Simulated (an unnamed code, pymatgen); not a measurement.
## What does BaSb2Os2 look like in a diffractometer?

```cif
data_sample
_cell_length_a 4.44791
_cell_length_b 4.44791
_cell_length_c 12.53601
_cell_angle_alpha 90.0000
_cell_angle_beta 90.0000
_cell_angle_gamma 90.0000
_space_group_name_H-M_alt 'I4/mmm'
_space_group_IT_number 139
loop_
_space_group_symop_operation_xyz
  'x,y,z'
  '-x,-y,-z'
  '-y,x,z'
  'y,-x,-z'
  '-x,-y,z'
  'x,y,-z'
  'y,-x,z'
  '-y,x,-z'
  'x,-y,-z'
  '-x,y,z'
  '-y,-x,-z'
  'y,x,z'
  '-x,y,-z'
  'x,-y,z'
  'y,x,-z'
  '-y,-x,z'
  'x+1/2,y+1/2,z+1/2'
  '-x+1/2,-y+1/2,-z+1/2'
  '-y+1/2,x+1/2,z+1/2'
  'y+1/2,-x+1/2,-z+1/2'
  '-x+1/2,-y+1/2,z+1/2'
  'x+1/2,y+1/2,-z+1/2'
  'y+1/2,-x+1/2,z+1/2'
  '-y+1/2,x+1/2,-z+1/2'
  'x+1/2,-y+1/2,-z+1/2'
  '-x+1/2,y+1/2,z+1/2'
  '-y+1/2,-x+1/2,-z+1/2'
  'y+1/2,x+1/2,z+1/2'
  '-x+1/2,y+1/2,-z+1/2'
  'x+1/2,-y+1/2,z+1/2'
  'y+1/2,x+1/2,-z+1/2'
  '-y+1/2,-x+1/2,z+1/2'
loop_
_atom_site_label
_atom_site_type_symbol
_atom_site_fract_x
_atom_site_fract_y
_atom_site_fract_z
_atom_site_occupancy
  Os1 Os 0.000000 0.500000 0.250000 1
  Ba1 Ba 0.000000 0.000000 0.000000 1
  Sb1 Sb 0.000000 0.000000 0.35626 1
```

The structure is made up (other elements in a known structure type) and was relaxed with DFT (r2SCAN) in that symmetry; it need not be stable.

Give the powder pattern for neutrons of λ = 1.622 Å, 2θ from 10° to 80° (lines of intensity 1 or more; no thermal factor).

| 2θ (°) | d (Å) | I | hkl |
| --- | --- | --- | --- |
| 14.868 | 6.2680 | 75.5 | 002 |
| 22.311 | 4.1919 | 1.3 | 101 |
| 29.886 | 3.1451 | 2.9 | 110 |
| 29.995 | 3.1340 | 14.8 | 004 |
| 30.888 | 3.0455 | 47.2 | 103 |
| 33.536 | 2.8111 | 100.0 | 112 |
| 42.774 | 2.2240 | 79.9 | 200 |
| 42.854 | 2.2200 | 77.6 | 114 |
| 43.594 | 2.1841 | 5.7 | 105 |
| 45.528 | 2.0959 | 36.3 | 202 |
| 45.680 | 2.0893 | 2.1 | 006 |
| 53.122 | 1.8137 | 21.4 | 204 |
| 53.686 | 1.7961 | 35.5 | 213 |
| 55.550 | 1.7403 | 82.7 | 116 |
| 58.443 | 1.6613 | 2.5 | 107 |
| 62.091 | 1.5726 | 43.4 | 220 |
| 62.336 | 1.5670 | 16.6 | 008 |
| 62.724 | 1.5583 | 6.3 | 215 |
| 64.241 | 1.5253 | 20.9 | 222 |
| 64.361 | 1.5228 | 4.8 | 206 |
| 70.422 | 1.4066 | 1.4 | 310 |
| 70.479 | 1.4056 | 14.1 | 224 |
| 70.652 | 1.4026 | 4.9 | 118 |
| 70.959 | 1.3973 | 11.8 | 303 |
| 72.446 | 1.3724 | 56.6 | 312 |
| 75.085 | 1.3309 | 3.5 | 217 |
| 75.197 | 1.3292 | 3.1 | 109 |
| 78.395 | 1.2832 | 62.3 | 314 |
| 78.561 | 1.2810 | 49.1 | 208 |
| 78.912 | 1.2762 | 2.4 | 305 |

The strongest lines are 112 at 33.54°, 116 at 55.55° and 200 at 42.77°. Calculated with pymatgen: kinematic powder neutron diffraction, constant wavelength, bound coherent scattering lengths of natural elements, Lorentz factor 1/(sin² θ cos θ), nuclear scattering alone.

Intensity goes as |F|² × multiplicity × Lorentz factor, with F = Σ b exp(−B s²) × Σ exp 2πi(hx + ky + lz) over the elements, s = sin θ/λ (b in fm):

| hkl | s (Å⁻¹) | Os: b·T × phase sum | Ba: b·T × phase sum | Sb: b·T × phase sum | abs F | m | L | I |
| --- | --- | --- | --- | --- | --- | --- | --- | --- |
| 112 | 0.178 | 10.70 × (4.00) | 5.07 × (2.00) | 5.57 × (-0.93) | 47.7 | 8 | 12.5 | 100.0 |
| 105 | 0.229 | 10.70 × (0.00) | 5.07 × (2.00) | 5.57 × (0.78) | 14.5 | 8 | 7.8 | 5.7 |
| 110 | 0.159 | 10.70 × (-4.00) | 5.07 × (2.00) | 5.57 × (4.00) | 10.4 | 4 | 15.6 | 2.9 |

For 112, |F| is 63 % of what all atoms in phase would give; for 110 it is 14 %.

Run times and hardware (BaSb2Os2), all on 4 threads of Arm Neoverse V2, shared host:

| program | run | level | atoms | k-mesh | cutoff | wall time |
| --- | --- | --- | --- | --- | --- | --- |
| pymatgen | neutron powder pattern | – | – | – | – | 1.1 s |
| unnamed code | cell relaxation | r2SCAN | 5 | 8×8×8 | 500 eV | 55 s |

[Logs are printed without paths, hosts, clocks, repeated set-up lines and the standing remarks that a program may print on its own settings, such as how far it seeks lower states.]

[A formula made up here can match a known compound.]
